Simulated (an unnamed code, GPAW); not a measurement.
# The basis that the transmission of graphene, current along armchair, 2 cells wide; an Al atom over a ring needs, part 4 of 4

Wanted: the zero-bias transmission of graphene, current along armchair, 2 cells wide; an Al atom over a ring on a ladder of levels, with run times.

GPAW 26.7.0 and the unnamed code; unnamed-code plane waves; Landauer transmission by layers, zero bias; PAW set soft_1 (the session's first sound run).

So far, conductance (G₀): step 3 (GPAW, dzp, PBE, GPAW) 0.0778; step 4 (basis szp(dzp), PBE, GPAW) 0.0793; step 5 (basis sz(dzp), PBE, GPAW) 0.0802; step 6 (revPBE, basis szp(dzp)) 0.0793.

## (9) Other settings

One more run, with changed settings.

This step: GPAW LCAO, PAW setups; Landauer transmission from Green's functions with principal layers (ASE), zero bias (GPAW 26.7.0).

run.py

```python
import json
import numpy as np
from ase import Atoms
from ase.transport.calculators import TransportCalculator
from gpaw import GPAW, FermiDirac
from gpaw.lcao.tools import get_lcao_hamiltonian
from scipy.linalg import eigh

# The junction with lead layers at both ends, along the third cell vector
device = Atoms(
    ['C', 'C', 'C', 'C', 'C', 'C', 'C', 'C', 'C', 'C', 'C', 'C', 'C', 'C', 'C', 'C', 'C', 'C', 'C', 'C', 'C', 'C', 'C', 'C', 'C', 'C', 'C', 'C', 'C', 'C', 'Al', 'C', 'C', 'C', 'C', 'C', 'C', 'C', 'C', 'C', 'C', 'C', 'C', 'C', 'C', 'C', 'C', 'C', 'C', 'C', 'C', 'C', 'C', 'C', 'C', 'C', 'C', 'C', 'C', 'C', 'C', 'C', 'C', 'C', 'C'],
    positions=[
        [0.00000, 6.00000, 0.35514],
        [2.46000, 6.00000, 0.35514],
        [0.00000, 6.00000, 1.77528],
        [2.46000, 6.00000, 1.77528],
        [1.23000, 6.00000, 2.48556],
        [3.69000, 6.00000, 2.48556],
        [1.23000, 6.00000, 3.90570],
        [3.69000, 6.00000, 3.90570],
        [0.00000, 6.00000, 4.61599],
        [2.46000, 6.00000, 4.61599],
        [0.00000, 6.00000, 6.03613],
        [2.46000, 6.00000, 6.03613],
        [1.23000, 6.00000, 6.74641],
        [3.69000, 6.00000, 6.74641],
        [1.23000, 6.00000, 8.16655],
        [3.69000, 6.00000, 8.16655],
        [0.00000, 6.00000, 8.87683],
        [2.46000, 6.00000, 8.87683],
        [0.00000, 6.00000, 10.29697],
        [2.46000, 6.00000, 10.29697],
        [1.23000, 6.00000, 11.00725],
        [3.69000, 6.00000, 11.00725],
        [1.23000, 6.00000, 12.42739],
        [3.69000, 6.00000, 12.42739],
        [0.00000, 6.00000, 13.13768],
        [2.46000, 6.00000, 13.13768],
        [0.00000, 6.00000, 14.55782],
        [2.46000, 6.00000, 14.55782],
        [1.23000, 6.00000, 15.26810],
        [3.69000, 6.00000, 15.26810],
        [2.46000, 8.05000, 15.97838],
        [1.23000, 6.00000, 16.68824],
        [3.69000, 6.00000, 16.68824],
        [0.00000, 6.00000, 17.39852],
        [2.46000, 6.00000, 17.39852],
        [0.00000, 6.00000, 18.81866],
        [2.46000, 6.00000, 18.81866],
        [1.23000, 6.00000, 19.52894],
        [3.69000, 6.00000, 19.52894],
        [1.23000, 6.00000, 20.94908],
        [3.69000, 6.00000, 20.94908],
        [0.00000, 6.00000, 21.65937],
        [2.46000, 6.00000, 21.65937],
        [0.00000, 6.00000, 23.07951],
        [2.46000, 6.00000, 23.07951],
        [1.23000, 6.00000, 23.78979],
        [3.69000, 6.00000, 23.78979],
        [1.23000, 6.00000, 25.20993],
        [3.69000, 6.00000, 25.20993],
        [0.00000, 6.00000, 25.92021],
        [2.46000, 6.00000, 25.92021],
        [0.00000, 6.00000, 27.34035],
        [2.46000, 6.00000, 27.34035],
        [1.23000, 6.00000, 28.05063],
        [3.69000, 6.00000, 28.05063],
        [1.23000, 6.00000, 29.47077],
        [3.69000, 6.00000, 29.47077],
        [0.00000, 6.00000, 30.18106],
        [2.46000, 6.00000, 30.18106],
        [0.00000, 6.00000, 31.60120],
        [2.46000, 6.00000, 31.60120],
        [1.23000, 6.00000, 32.31148],
        [3.69000, 6.00000, 32.31148],
        [1.23000, 6.00000, 33.73162],
        [3.69000, 6.00000, 33.73162]],
    cell=[[4.92, 0.0, 0.0], [0.0, 12.0, 0.0], [0.0, 0.0, 34.08676]],
    pbc=True,
    magmoms=[0.0, 0.0, 0.0, 0.0, 0.0, 0.0, 0.0, 0.0, 0.0, 0.0, 0.0, 0.0, 0.0, 0.0, 0.0, 0.0, 0.0, 0.0, 0.0, 0.0, 0.0, 0.0, 0.0, 0.0, 0.0, 0.0, 0.5, 0.0, 0.0, 0.0, 0.0, 0.0, 0.0, 0.5, 0.5, 0.0, 0.0, 0.0, 0.0, 0.0, 0.0, 0.0, 0.0, 0.0, 0.0, 0.0, 0.0, 0.0, 0.0, 0.0, 0.0, 0.0, 0.0, 0.0, 0.0, 0.0, 0.0, 0.0, 0.0, 0.0, 0.0, 0.0, 0.0, 0.0, 0.0])

# One principal layer of the lead: the first 16 atoms of the device
lead = Atoms(
    ['C', 'C', 'C', 'C', 'C', 'C', 'C', 'C', 'C', 'C', 'C', 'C', 'C', 'C', 'C', 'C'],
    positions=[
        [0.00000, 6.00000, 0.35514],
        [2.46000, 6.00000, 0.35514],
        [0.00000, 6.00000, 1.77528],
        [2.46000, 6.00000, 1.77528],
        [1.23000, 6.00000, 2.48556],
        [3.69000, 6.00000, 2.48556],
        [1.23000, 6.00000, 3.90570],
        [3.69000, 6.00000, 3.90570],
        [0.00000, 6.00000, 4.61599],
        [2.46000, 6.00000, 4.61599],
        [0.00000, 6.00000, 6.03613],
        [2.46000, 6.00000, 6.03613],
        [1.23000, 6.00000, 6.74641],
        [3.69000, 6.00000, 6.74641],
        [1.23000, 6.00000, 8.16655],
        [3.69000, 6.00000, 8.16655]],
    cell=[[4.92, 0.0, 0.0], [0.0, 12.0, 0.0], [0.0, 0.0, 9.7999]],
    pbc=True,
    magmoms=[0.0, 0.0, 0.0, 0.0, 0.0, 0.0, 0.0, 0.0, 0.0, 0.0, 0.0, 0.0, 0.0, 0.0, 0.0, 0.0])

settings = dict(mode='lcao', basis='szp(dzp)', xc='PBE', h=0.2,
                occupations=FermiDirac(0.1), maxiter=50,
                mixer=dict(beta=0.05, nmaxold=8, weight=100.0),
                convergence=dict(density=0.0001))
energies = np.arange(-1, 1 + 1e-9, 0.05)
eta = 0.001
n1, n2 = 24, 1
# k and -k transmit alike, so half of the mesh across the current serves
mesh = [(i, j) for i in range(n1) for j in range(n2) if (i, j) <= (-i % n1, -j % n2)]
weights = np.array([1 if (i, j) == (-i % n1, -j % n2) else 2 for i, j in mesh]) / (n1 * n2)

# [... helper functions left out ...]
fermi_lead = ground_state(lead, (9, 1, 8), 'lead.txt')
fermi_device = ground_state(device, (9, 1, 2), 'device.txt')
# [... loop over the mesh left out, but for ...]
        # Shift the lead onto the potential of the device's first layer
        shift = ((H[:, 0, 0] - H0[:, 0, 0]) / S0[0, 0]).real.mean()
# [...]
kT = 8.617333e-5 * 77
bias = [0.1, 0.2, 0.5, 1.0]
# [... integrals and printing left out ...]
```

Command:

```
$ OMP_NUM_THREADS=1 OPENBLAS_NUM_THREADS=1 python run.py
```

Log:

```text
basis functions: device 585, principal layer 144
Fermi level: lead -4.1383 eV, device -2.7235 eV; lead shifted by -4.1993 eV
largest coupling past the next layer 2.84e-15 eV, largest misfit of the first layer 5.569 eV
  E-E_F (eV)   T up        T down      [channel counts left out]
    -1.000    1.2366e-01  1.2370e-01
    -0.950    1.5184e-01  1.5182e-01
    -0.900    1.3008e-01  1.3011e-01
    -0.850    1.2038e-01  1.2046e-01
    -0.800    1.3017e-01  1.3025e-01
    -0.750    1.3284e-01  1.3285e-01
    -0.700    1.1054e-01  1.1049e-01
    -0.650    8.5165e-02  8.5200e-02
    -0.600    8.7782e-02  8.7859e-02
    -0.550    1.0259e-01  1.0261e-01
    -0.500    7.4801e-02  7.4740e-02
    -0.450    4.0930e-02  4.0972e-02
    -0.400    6.1484e-02  6.1535e-02
    -0.350    8.1587e-02  8.1584e-02
    -0.300    2.3838e-02  2.3930e-02
    -0.250    1.2455e-02  1.2470e-02
[...]
0.650    1.5874e-01  1.5868e-01
     0.700    1.4356e-01  1.4367e-01
     0.750    1.0448e-01  1.0460e-01
     0.800    6.7115e-02  6.7186e-02
     0.850    4.0895e-02  4.0937e-02
     0.900    8.8491e-02  8.8365e-02
     0.950    1.1172e-01  1.1173e-01
     1.000    9.1134e-02  9.1136e-02
conductance at 77 K: 0.00055009 G0 a cell; thermopower 14.29 uV/K
current from the zero-bias T(E) at 0.1 V: 0.0070664 uA
current from the zero-bias T(E) at 0.2 V: 0.041764 uA
current from the zero-bias T(E) at 0.5 V: 0.86261 uA
current from the zero-bias T(E) at 1.0 V: 2.7471 uA
```

The run finished. A setting was moved off its sound value on purpose, so it serves as a test and not as the result.

The fault put into the input: a lead period that doesn't match its atoms (period = 9.7999).

Side by side:

| quantity | this run | sound run | difference |
| --- | --- | --- | --- |
| conductance (G₀) | 5.501e-4 | 0.079316 | -0.0788 |
| largest coupling past the next principal layer (eV) | 2.844e-15 | 4.475e-15 | -1.6e-15 |
| largest misfit of the first principal layer (eV) | 5.5695 | 0.17365 | 5.40 |
| shift that aligns the lead (eV) | -4.1993 | -0.15434 | -4.04 |
| transmission at the Fermi level, spin up | 4.306e-4 | 0.079323 | -0.0789 |
| transmission at the Fermi level, spin down | 4.315e-4 | 0.079299 | -0.0789 |

The two runs differ clearly in the transmission at the Fermi level, spin up: 4.3e-4 against 0.0793.

## (10) Summary of results

| Item | Value |
| --- | --- |
| conductance | 0.0778 G₀ |
| transmission at the Fermi level, mean of the spins | 0.0778 |

**Reading.** In the dzp basis the junction conducts 0.0778 G₀ at 77 K, with T = 0.0778 as the mean of the two spins at the Fermi level; the sz basis reaches that conductance within 10 %. Plane waves (r2SCAN) give T = 0.0784 there. Measured against the first run (pw-r2scan), the nearest curve is that of dzp (r.m.s. 0.037) and the farthest that of szp (0.13). Wall time: 6832 s (pw-r2scan), on a shared host; the plane-wave run used 4 threads. The geometry was built from estimated bond lengths and not relaxed, so the numbers describe this model structure. The lead has few or no channels at the Fermi level, so conductance and thermopower hang on where the repeated cell puts that level and are no property of an undoped device. The lead had to be shifted by -0.14 eV to meet the junction cell, whose ends are therefore not quite neutral; features of T(E) can be displaced by about as much. The currents use the zero-bias T(E) throughout, which holds only while the bias is small against the distance to the nearest feature. One magnetic start was tried; another order may lie lower. The energy step is wider than the thermal energy, so the conductance and thermopower rest on interpolation of T(E).

[Logs are printed without paths, hosts, clocks, repeated set-up lines and the standing remarks that a program may print on its own settings, such as how far it seeks lower states.]

[Hosts, paths, dates, database ids (printed as entryN), source tags and the programs' standing remarks are cut or masked in the printed files.]
